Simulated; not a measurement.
# Calculated records

### Twisted h-AlN/h-SiC alternating trilayer, 27.80° (78 atoms) in motion

The cell holds 78 atoms: 26 Al, 26 N, 13 Si and 13 C. Its edges and angles: a = 11.231 Å, b = 11.231 Å, c = 20.350 Å, α = 90.0°, β = 90.0°, γ = 120.0°. It derives from AlN and SiC. h-AlN (a = 3.13 A) under h-SiC (a = 3.1 A), alternating trilayer, commensurate cell of 13 unit cells a layer, twist 27.80 deg, both strained to the mean lattice constant; facing atoms 3.16, 3.19 A apart; 14 A of vacuum; flat layers, displaced by a Gaussian of 0.01 A. Regions: layer 1, 26 atoms (13 Al and 13 N); layer 2, 26 atoms (13 Si and 13 C); layer 3, 26 atoms (13 Al and 13 N). Vacuum lies along c.

```yaml
method: Kohn-Sham DFT, PBE+D3(BJ), PAW (set soft_2), plane waves
program: unnamed code
settings_of_one_run: cutoff 420 eV, 1×1×1 k-mesh, fixed occupations, threads 4, repeats 1×1×1
cost: 3 runs, 31 min in all on 4 threads of Arm Neoverse V2, shared host (the runs of this entry)
notes: One k-point samples the zone, so gaps and level spacings can miss the band edges. The program’s warnings: xc potential rough in thin density. The run spans 0.34 ps, too short for its means to be equilibrium values. The potential stands 4.85 eV above the highest filled level over the upper face and 4.89 eV under the lower one, a reading of the ionisation potential at this level on the run’s k-points, but a rough one: there is no dipole correction, and the values are taken inside the vacuum, not at the faces. Only the Γ point is sampled, in a cell whose shortest periodic width is 10 Å.
mean_temperature_second_half: 337.8 K
temperature_swing_second_half: 23.68 K
slope_of_the_conserved_energy_against_time_by_least_squares: -0.0082 meV/atom/ps
free_energy_per_atom: -455.5839 eV/atom
r_m_s_force_component: 0.7093 eV/Å
spacing_of_highest_filled_and_lowest_empty_level: 1.587 eV
potential_in_mid_vacuum_over_the_fermi_level: 4.87 eV
wall_time_of_the_3_dft_runs: 31 min
```

Over the second half of 340 fs the temperature averages 338 K with swings of 24 K r.m.s. The conserved energy stays within 0.15 meV/atom, peak to peak. The mean temperature of 338 K lies well off the 400 K of the input: without a thermostat, part of the starting kinetic energy flows into potential energy (about half from a start near a minimum).

[Logs are printed without paths, hosts, clocks, repeated set-up lines and the standing remarks that a program may print on its own settings, such as how far it seeks lower states.]

[Hosts, paths, dates, database ids (printed as entryN), source tags and the programs' standing remarks are cut or masked in the printed files.]
